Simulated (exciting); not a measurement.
# Core excitons at the Al K edge of Al2O3 (Corundum), part 2 of 3

Wanted: the near-edge spectrum and the bound core excitons at the Al K edge of Al2O3 (Corundum).

exciting sodium; X-ray absorption, core-level Bethe-Salpeter equation, exchange and statically screened direct term, Tamm-Dancoff, all-electron LAPW+lo PBE.

So far. Step 3 (A richer basis for the empty states): Against the first ground state the total energy moves by -9 meV an atom and the gap by -0.01 eV.

**4. Screening, kernels and BSE for Al atom 1**

The absorber has 3 O at 1.85 Å and 3 O at 1.97 Å (distorted octahedral, site symmetry 3).

The input, input.xml:

```
<input>
  <title>Al2O3</title>
  <structure speciespath="." autormt="false" epslat="1.0e-5">
    <crystal>
      <basevect>4.4980206073 2.5969334084 8.1860416070</basevect>
      <basevect>-4.4980206073 2.5969334084 8.1860416070</basevect>
      <basevect>0.0000000000 -5.1938668170 8.1860416070</basevect>
    </crystal>
    <species speciesfile="Al.xml" rmt="1.970">
      <atom coord="0.8521600000 0.8521600000 0.8521600000"/>
      <atom coord="0.6478400000 0.6478400000 0.6478400000"/>
      <atom coord="0.1478400000 0.1478400000 0.1478400000"/>
      <atom coord="0.3521600000 0.3521600000 0.3521600000"/>
    </species>
    <species speciesfile="O.xml" rmt="1.429">
      <atom coord="0.0566800000 0.7500000000 0.4433200000"/>
      <atom coord="0.7500000000 0.4433200000 0.0566800000"/>
      <atom coord="0.4433200000 0.0566800000 0.7500000000"/>
      <atom coord="0.9433200000 0.2500000000 0.5566800000"/>
      <atom coord="0.2500000000 0.5566800000 0.9433200000"/>
      <atom coord="0.5566800000 0.9433200000 0.2500000000"/>
    </species>
  </structure>
  <groundstate do="skip" xctype="GGA_PBE" ngridk="3 3 3" rgkmax="6.5" gmaxvr="14" nempty="8" swidth="0.001" maxscl="100" epsengy="1e-5"/>
  <xs xstype="BSE" ngridk="3 3 3" ngridq="3 3 3" vkloff="0.097 0.273 0.493" rgkmax="6.5" nempty="34" gqmax="3" lmaxapwwf="5" lmaxemat="2" broad="0.01654" tevout="true">
    <energywindow intv="55.032 56.649" points="440"/>
    <screening screentype="full" nempty="58"/>
    <BSE xas="true" xasspecies="1" xasatom="1" xasedge="K" bsetype="singlet" nstlxas="1 30"/>
    <qpointset>
      <qpoint>0 0 0</qpoint>
    </qpointset>
    <plan>
      <doonly task="xsgeneigvec"/>
      <doonly task="writepmatxs"/>
      <doonly task="scrgeneigvec"/>
      <doonly task="scrwritepmat"/>
      <doonly task="screen"/>
      <doonly task="scrcoulint"/>
      <doonly task="exccoulint"/>
    </plan>
  </xs>
</input>
```

The input, input.xml for the last start (plan only):

```
  <plan>
    <doonly task="bse"/>
  </plan>
```

Started as:

```console
OMP_NUM_THREADS=1 mpirun -n 4 exciting
OMP_NUM_THREADS=4 exciting
```

Numbers of over 12 decimals in the logs are rounded to 6 here.

Output:

```text
| EXCITING SODIUM started for task xsgeneigvec ( 301)                          =
One-shot GS runs for BSE calculations
One-shot GS runs for k+qmt/2 grids
Info(xsgeneigvec): Generating eigenvectors for Q-point      1
Info(xsgeneigvec): Generation of eigenvectors finished
| EXCITING SODIUM started for task writepmatxs ( 320)                          =
Info(writepmatxs): Momentum matrix elements finished
| EXCITING SODIUM started for task scrgeneigvec ( 401)                         =
One-shot GS runs for BSE calculations
One-shot GS runs for k+qmt/2 grids
Info(xsgeneigvec): Generating eigenvectors for Q-point      1
Using screening GS parameters.
Info(xsgeneigvec): Generation of eigenvectors finished
| EXCITING SODIUM started for task scrwritepmat ( 420)                         =
Info(writepmatxs): Momentum matrix elements finished
Info(scrwritepmat): Momentum matrix elements for screening finished
| EXCITING SODIUM started for task screen ( 430)                               =
Info(screenlauncher): Calculating screening for unshifted q-grid.
Info(screenlauncher): Number of q points:       6
Info(screenlauncher): lowest (partially)  unoccupied state:     37
Info(screenlauncher): highest (partially) occupied state  :     36
Info(screenlauncher): number of occupied states considered:   36
Info(screenlauncher): number of unoccupied states considered:   59
Info(screenlauncher): Starting loop over q-points
Info(screenlauncher): Screening for unshifted q-grid finished
Info(screenlauncher): Screening finished
| EXCITING SODIUM started for task scrcoulint ( 440)                           =
Info(scrcoulintlauncher): Setting up screened Coulomb interaction matrix W.
Info(scrcoulintlauncher): Using momentum transfer vectors from list :   1 to  1
Info(scrcoulintlauncher): Calculating screened Coulomb interaction matrix W
Info(scrcoulintlauncher): Momentum transfer list index: iqmt=  1
Info(scrcoulintlauncher): Momentum transfer: vqmtl=   0.000   0.000   0.000
Info(scrcoulintlauncher): Calculating RR block of W
Info(scrcoulint): Inspecting occupations...
Info(setranges_modxs): Number of non-reduced k-points:       27
Info(setranges_modxs): Number of states considered:       71
Info(setranges_modxs): Number of (partially) occupied states:        4
Info(setranges_modxs): Highest (partially) occupied states:       36
Info(setranges_modxs): Number of (partially) unoccupied states:       35
Info(setranges_modxs): Lowest (partially) unoccupied states:       37
Info(scrcoulint): Selecting transitions...
Info(select_transitions): Inspecting transitions in the  band interval:
  lowest occupied state:   1
  highest occupied state:   2
  lowest unoccupied state:  37
  highest unoccupied state:  66
  Opening gap with a scissor of:      0.000/H      0.000/eV
Info(select_transitions): Number of participating transitions:    1620
Info(scrcoulint): Size of file SCCLI will be about     0.020278 GB
Info(scrcoulint): Using q-grid
Info(scrcoulint): Number of reduced q-points:      6
Info(scrcoulint): Number of non-reduced q-points:     27
Info(scrcoulint): Calculating W(G1,G2,qr) fourier coefficients
Info(scrcoulint): Calculating W matrix elements
Info(scrcoulintlauncher): Screened coulomb interaction finished for iqmt=   1
| EXCITING SODIUM started for task exccoulint ( 441)                           =
Info(exccoulintlauncher): Setting up exchange interaction matrix V.
Info(exccoulintlauncher): Using momentum transfer vectors from list :   1 to  1
Info(exccoulintlauncher):Calculating exchange interaction matrix V
Info(exccoulintlauncher): Momentum transfer list index: iqmt=  1
Info(exccoulintlauncher): Momentum transfer: vqmtl=   0.000   0.000   0.000
Info(exccoulintlauncher): Calculating RR block of V
Info(exccoulint): Inspecting occupations...
Info(setranges_modxs): Number of non-reduced k-points:       27
Info(setranges_modxs): Number of states considered:       71
Info(setranges_modxs): Number of (partially) occupied states:        4
Info(setranges_modxs): Highest (partially) occupied states:       36
Info(setranges_modxs): Number of (partially) unoccupied states:       35
Info(setranges_modxs): Lowest (partially) unoccupied states:       37
Info(exccoulint): Selecting transitions...
Info(select_transitions): Inspecting transitions in the  band interval:
  lowest occupied state:   1
  highest occupied state:   2
  lowest unoccupied state:  37
  highest unoccupied state:  66
  Opening gap with a scissor of:      0.000/H      0.000/eV
Info(select_transitions): Number of participating transitions:    1620
Info(exccoulint): Size of file EXCLI will be about     0.020278 GB
Info(exccoulint): Generating plane wave matrix elements for momentum transfer iqmt=   1
  Timing (in seconds)	   :     237.473
Info(exccoulint): Generating V matrix elements
Info(exccoulint): Zeroing Coulomb potential at G+qmt index:  1
Info(exccoulintlauncher): Exchange interaction finished for iqmt=   1
| EXCITING SODIUM started for task bse ( 445)                                  =
Info(bselauncher): Init time:    0.387693
Info(bselauncher): Setting up and diagonalizing BSE Hamiltonian.
Info(bselauncher): Using momentum transfer vectors from list :   1 to  1
Info(bselauncher): Distributing qmt-points over   1 processes.
Info(bselauncher): BSE type: singlet
Info(bselauncher): Momentum transfer list index: iqmt=  1
Info(bselauncher): Momentum transfer: vqmtl=   0.000   0.000   0.000
Info(bse): Inspecting occupations...
Info(setranges_modxs): Number of non-reduced k-points:       27
Info(setranges_modxs): Number of states considered:       71
Info(setranges_modxs): Number of (partially) occupied states:        4
Info(setranges_modxs): Highest (partially) occupied states:       36
Info(setranges_modxs): Number of (partially) unoccupied states:       35
Info(setranges_modxs): Lowest (partially) unoccupied states:       37
Info(select_transitions): Inspecting transitions in the  band interval:
  lowest occupied state:   1
  highest occupied state:   2
  lowest unoccupied state:  37
  highest unoccupied state:  66
  Opening gap with a scissor of:      0.000/H      0.000/eV
Info(select_transitions): Number of participating transitions:    1620
Info(bse): Selecting transitions...
Info(bse):bsegap (eV):  1509.945209
Info(bse): Assembling BSE matrix
  RR/RA blocks of global BSE-Hamiltonian:
  Size of the Hamiltonian:    1620
  Number of k-points:      27
  Distributing matrix to   1 processes
  Local matrix shape   1620 x  1620
Info(bse): max local RAM needed for BSE matrices ~     0.039107 GB
Info(setup_bse_block): Setting up RR part of hamiltonian
Info(setup_bse_block): Singlet spin state
Info(bse): Diagonalizing RR Hamiltonian (TDA)
Info(bse): Invoking Lapack routine ZHEEVR
      1620 eigen solutions found in the interval:
         i1=       1 i2=    1620
Info(bse): Writing excition energies and oscillator strengths to text file.
Info(makespectrum_dist): Making spectrum using formula for coupling with time reversed AR basis.
Info(makespectrum_dist): Using formalism for vanishing momentum transfer.
Info(writederived): Writing quantities derived from the macroscopic dielectric function.
Info(bselauncher): Spectrum finished for iqmt=  1
Info(bselauncher): All done for BSE type singlet
```

Wall time 11 min (4 MPI ranks of Arm Neoverse V2, shared host).

Wall time by task: xsgeneigvec 17 s, writepmatxs 6.7 s, scrgeneigvec 23 s, scrwritepmat 6 s, screen 3.1 min, scrcoulint 2.7 min, exccoulint 4.1 min, bse 2.4 s.

The Al K spectrum of Al atom 1 (energy from the Kohn–Sham onset, core level to the lowest empty state found on the meshes used, 1509.49 eV; the ground-state mesh sets it, and the shifted mesh has its lowest transition 0.45 eV above it; Im ε scaled to the maximum of the singlet run; cut below the end of the band set):

| E (eV) | isotropic | ε ⊥ c | ε ∥ c |
| --- | --- | --- | --- |
| -3.0 | 0.02 | 0.02 | 0.02 |
| -2.5 | 0.03 | 0.02 | 0.03 |
| -2.0 | 0.03 | 0.03 | 0.04 |
| -1.5 | 0.05 | 0.04 | 0.06 |
| -1.0 | 0.07 | 0.06 | 0.08 |
| -0.5 | 0.11 | 0.10 | 0.14 |
| 0.0 | 0.21 | 0.18 | 0.28 |
| 0.5 | 0.46 | 0.38 | 0.62 |
| 1.0 | 0.92 | 0.81 | 1.14 |
| 1.5 | 0.89 | 0.92 | 0.84 |
| 2.0 | 0.53 | 0.55 | 0.50 |
| 2.5 | 0.39 | 0.40 | 0.36 |
| 3.0 | 0.37 | 0.40 | 0.33 |
| 3.5 | 0.36 | 0.38 | 0.31 |
| 4.0 | 0.38 | 0.41 | 0.31 |
| 4.5 | 0.40 | 0.42 | 0.36 |
| 5.0 | 0.42 | 0.43 | 0.42 |
| 5.5 | 0.40 | 0.40 | 0.41 |
| 6.0 | 0.35 | 0.35 | 0.37 |
| 6.5 | 0.33 | 0.32 | 0.36 |
| 7.0 | 0.29 | 0.28 | 0.31 |
| 7.5 | 0.19 | 0.19 | 0.19 |
| 8.0 | 0.15 | 0.17 | 0.13 |
| 8.5 | 0.16 | 0.19 | 0.11 |
| 9.0 | 0.17 | 0.22 | 0.08 |
| 9.5 | 0.18 | 0.23 | 0.07 |
| 10.0 | 0.15 | 0.19 | 0.08 |
| 10.5 | 0.14 | 0.17 | 0.08 |
| 11.0 | 0.12 | 0.14 | 0.09 |
| 11.5 | 0.12 | 0.13 | 0.10 |
| 12.0 | 0.12 | 0.12 | 0.11 |
| 12.5 | 0.13 | 0.13 | 0.13 |
| 13.0 | 0.12 | 0.12 | 0.13 |
| 13.5 | 0.10 | 0.09 | 0.11 |
| 14.0 | 0.09 | 0.08 | 0.11 |

Maxima (height): 1.2 eV (1.00), 5.2 eV (0.43) and 9.3 eV (0.18).

The Hamiltonian has 1620 rows. The lowest groups of eigenvalues and the brightest ones, on the scale above (the program counts from the shifted mesh's onset, 0.45 eV higher). Core spinors bring spin-forbidden partners, so dark means forbidden by spin or by symmetry, and the shifted mesh splits states that symmetry would keep together:

```
energy (eV)  states within 10 meV  relative strength
     -1.677                     2             0.0076
     -0.238                     2              0.020
      0.290                     2              0.072
      0.351                     2               0.14
      0.535                     2               0.14
      0.824                     2               0.38
      1.030                     2               0.82
      1.058                     2               1.00
      1.183                     2               0.65
      1.317                     2               0.53
      1.420                     2               0.39
      1.479                     2               0.40
      1.600                     2               0.49
```

**5. Independent particles**

Changes to input.xml since step 4:

```diff
@@ -27,3 +27,3 @@
     <screening screentype="full" nempty="58"/>
-    <BSE xas="true" xasspecies="1" xasatom="1" xasedge="K" bsetype="singlet" nstlxas="1 30"/>
+    <BSE xas="true" xasspecies="1" xasatom="1" xasedge="K" bsetype="IP" nstlxas="1 30"/>
     <qpointset>
@@ -32,9 +32,3 @@
     <plan>
-      <doonly task="xsgeneigvec"/>
-      <doonly task="writepmatxs"/>
-      <doonly task="scrgeneigvec"/>
-      <doonly task="scrwritepmat"/>
-      <doonly task="screen"/>
-      <doonly task="scrcoulint"/>
-      <doonly task="exccoulint"/>
+      <doonly task="bse"/>
     </plan>
```

Started as:

```console
OMP_NUM_THREADS=4 exciting
```

Output:

```text
| EXCITING SODIUM started for task bse ( 445)                                  =
Info(bselauncher): Init time:    0.387913
Info(bselauncher): Setting up and diagonalizing BSE Hamiltonian.
Info(bselauncher): Using momentum transfer vectors from list :   1 to  1
Info(bselauncher): Distributing qmt-points over   1 processes.
Info(bselauncher): BSE type: IP
Info(bselauncher): Momentum transfer list index: iqmt=  1
Info(bselauncher): Momentum transfer: vqmtl=   0.000   0.000   0.000
Info(bse): Inspecting occupations...
Info(setranges_modxs): Number of non-reduced k-points:       27
[...]
highest unoccupied state:  66
  Opening gap with a scissor of:      0.000/H      0.000/eV
Info(select_transitions): Number of participating transitions:    1620
Info(bse): Selecting transitions...
Info(bse):bsegap (eV):  1509.945209
Info(bse): IP requested, nothing much to do
Info(bse): Writing excition energies and oscillator strengths to text file.
Info(makespectrum_dist): Making spectrum using formula for coupling with time reversed AR basis.
Info(makespectrum_dist): Using formalism for vanishing momentum transfer.
Info(writederived): Writing quantities derived from the macroscopic dielectric function.
Info(bselauncher): Spectrum finished for iqmt=  1
Info(bselauncher): All done for BSE type IP
```

The job ended after 1.5 s (4 threads).

Maxima (height): 8.9 eV (0.57) and 11.7 eV (0.39). Against the singlet run the r.m.s. difference is 93 %. Moving the earlier curve by +7.5 eV leaves 42 %. The highest maximum lies at 8.9 eV (0.57), against 1.2 eV (1.00).

**6. Exchange alone**

Changes to input.xml since step 5:

```diff
@@ -27,3 +27,3 @@
     <screening screentype="full" nempty="58"/>
-    <BSE xas="true" xasspecies="1" xasatom="1" xasedge="K" bsetype="IP" nstlxas="1 30"/>
+    <BSE xas="true" xasspecies="1" xasatom="1" xasedge="K" bsetype="RPA" nstlxas="1 30"/>
     <qpointset>
```

Started as:

```console
OMP_NUM_THREADS=4 exciting
```

Output:

```text
| EXCITING SODIUM started for task bse ( 445)                                  =
Info(bselauncher): Init time:    0.393921
Info(bselauncher): Setting up and diagonalizing BSE Hamiltonian.
Info(bselauncher): Using momentum transfer vectors from list :   1 to  1
Info(bselauncher): Distributing qmt-points over   1 processes.
Info(bselauncher): BSE type: RPA
Info(bselauncher): Momentum transfer list index: iqmt=  1
Info(bselauncher): Momentum transfer: vqmtl=   0.000   0.000   0.000
Info(bse): Inspecting occupations...
Info(setranges_modxs): Number of non-reduced k-points:       27
[...]
Info(setup_bse_block): Setting up RR part of hamiltonian
Info(setup_bse_block): Using RPA approximation
Info(bse): Diagonalizing RR Hamiltonian (TDA)
Info(bse): Invoking Lapack routine ZHEEVR
      1620 eigen solutions found in the interval:
         i1=       1 i2=    1620
Info(bse): Writing excition energies and oscillator strengths to text file.
Info(makespectrum_dist): Making spectrum using formula for coupling with time reversed AR basis.
Info(makespectrum_dist): Using formalism for vanishing momentum transfer.
Info(writederived): Writing quantities derived from the macroscopic dielectric function.
Info(bselauncher): Spectrum finished for iqmt=  1
Info(bselauncher): All done for BSE type RPA
```

Elapsed: 3 s, on 4 threads.

Maxima (height): 8.9 eV (0.57) and 11.7 eV (0.39). The spectrum is that of the independent-particle run within 1 %.

**7. Direct term alone**

Changes to input.xml since step 6:

```diff
@@ -27,3 +27,3 @@
     <screening screentype="full" nempty="58"/>
-    <BSE xas="true" xasspecies="1" xasatom="1" xasedge="K" bsetype="RPA" nstlxas="1 30"/>
+    <BSE xas="true" xasspecies="1" xasatom="1" xasedge="K" bsetype="triplet" nstlxas="1 30"/>
     <qpointset>
```

Started as:

```console
OMP_NUM_THREADS=4 exciting
```

Output:

```text
| EXCITING SODIUM started for task bse ( 445)                                  =
Info(bselauncher): Init time:    0.387664
Info(bselauncher): Setting up and diagonalizing BSE Hamiltonian.
Info(bselauncher): Using momentum transfer vectors from list :   1 to  1
Info(bselauncher): Distributing qmt-points over   1 processes.
Info(bselauncher): BSE type: triplet
Info(bselauncher): Momentum transfer list index: iqmt=  1
Info(bselauncher): Momentum transfer: vqmtl=   0.000   0.000   0.000
Info(bse): Inspecting occupations...
[...]
Info(setup_bse_block): Setting up RR part of hamiltonian
Info(setup_bse_block): Triplet spin state
Info(bse): Diagonalizing RR Hamiltonian (TDA)
Info(bse): Invoking Lapack routine ZHEEVR
      1620 eigen solutions found in the interval:
         i1=       1 i2=    1620
Info(bse): Writing excition energies and oscillator strengths to text file.
Info(makespectrum_dist): Making spectrum using formula for coupling with time reversed AR basis.
Info(makespectrum_dist): Using formalism for vanishing momentum transfer.
Info(writederived): Writing quantities derived from the macroscopic dielectric function.
Info(bselauncher): Spectrum finished for iqmt=  1
Info(bselauncher): All done for BSE type triplet
```

The job ended after 3 s (4 threads).

Maxima (height): 1.2 eV (1.01), 5.2 eV (0.43) and 9.3 eV (0.18). The spectrum is that of the singlet run within 1 %.

**8. Broadening**

Changed against the first singlet run: half width (eV) from 0.45 to 0.11.

Changes to input.xml since step 7:

```diff
@@ -24,6 +24,6 @@
   <groundstate do="skip" xctype="GGA_PBE" ngridk="3 3 3" rgkmax="6.5" gmaxvr="14" nempty="8" swidth="0.001" maxscl="100" epsengy="1e-5"/>
-  <xs xstype="BSE" ngridk="3 3 3" ngridq="3 3 3" vkloff="0.097 0.273 0.493" rgkmax="6.5" nempty="34" gqmax="3" lmaxapwwf="5" lmaxemat="2" broad="0.01654" tevout="true">
-    <energywindow intv="55.032 56.649" points="440"/>
+  <xs xstype="BSE" ngridk="3 3 3" ngridq="3 3 3" vkloff="0.097 0.273 0.493" rgkmax="6.5" nempty="34" gqmax="3" lmaxapwwf="5" lmaxemat="2" broad="0.00404" tevout="true">
+    <energywindow intv="55.032 56.649" points="1200"/>
     <screening screentype="full" nempty="58"/>
-    <BSE xas="true" xasspecies="1" xasatom="1" xasedge="K" bsetype="triplet" nstlxas="1 30"/>
+    <BSE xas="true" xasspecies="1" xasatom="1" xasedge="K" bsetype="singlet" nstlxas="1 30"/>
     <qpointset>
```

Started as:

```console
OMP_NUM_THREADS=4 exciting
```

Output:

```text
| EXCITING SODIUM started for task bse ( 445)                                  =
Info(bselauncher): Init time:    0.423686
Info(bselauncher): Setting up and diagonalizing BSE Hamiltonian.
Info(bselauncher): Using momentum transfer vectors from list :   1 to  1
Info(bselauncher): Distributing qmt-points over   1 processes.
Info(bselauncher): BSE type: singlet
Info(bselauncher): Momentum transfer list index: iqmt=  1
Info(bselauncher): Momentum transfer: vqmtl=   0.000   0.000   0.000
Info(bse): Inspecting occupations...
[...]
Info(setup_bse_block): Setting up RR part of hamiltonian
Info(setup_bse_block): Singlet spin state
Info(bse): Diagonalizing RR Hamiltonian (TDA)
Info(bse): Invoking Lapack routine ZHEEVR
      1620 eigen solutions found in the interval:
         i1=       1 i2=    1620
Info(bse): Writing excition energies and oscillator strengths to text file.
Info(makespectrum_dist): Making spectrum using formula for coupling with time reversed AR basis.
Info(makespectrum_dist): Using formalism for vanishing momentum transfer.
Info(writederived): Writing quantities derived from the macroscopic dielectric function.
Info(bselauncher): Spectrum finished for iqmt=  1
Info(bselauncher): All done for BSE type singlet
```

Wall time 4.5 s (4 threads).

The spectrum differs from the singlet run by 43 % r.m.s. The highest maximum lies at 1.1 eV (2.15), against 1.2 eV (1.00). Only the width of each line changes; the area stays. A table step wider than the lines misses their tops.

```csv
E (eV),first run,this run
-3.0,0.02,0.01
-2.0,0.03,0.01
-1.0,0.07,0.02
0.0,0.21,0.07
1.0,0.92,1.80
2.0,0.53,0.43
3.0,0.37,0.40
4.0,0.38,0.38
5.0,0.42,0.46
6.0,0.35,0.34
7.0,0.29,0.37
8.0,0.15,0.11
9.0,0.17,0.16
10.0,0.15,0.15
11.0,0.12,0.11
12.0,0.12,0.10
13.0,0.12,0.14
14.0,0.09,0.08
```

[end of part 2 of 3]

[Banner, clock and machine lines of the logs are left out without a mark of their own.]

[Logs are printed without paths, hosts, clocks, repeated set-up lines and the standing remarks that a program may print on its own settings, such as how far it seeks lower states.]

[Hosts, paths, dates, database ids (printed as entryN), source tags and the programs' standing remarks are cut or masked in the printed files.]
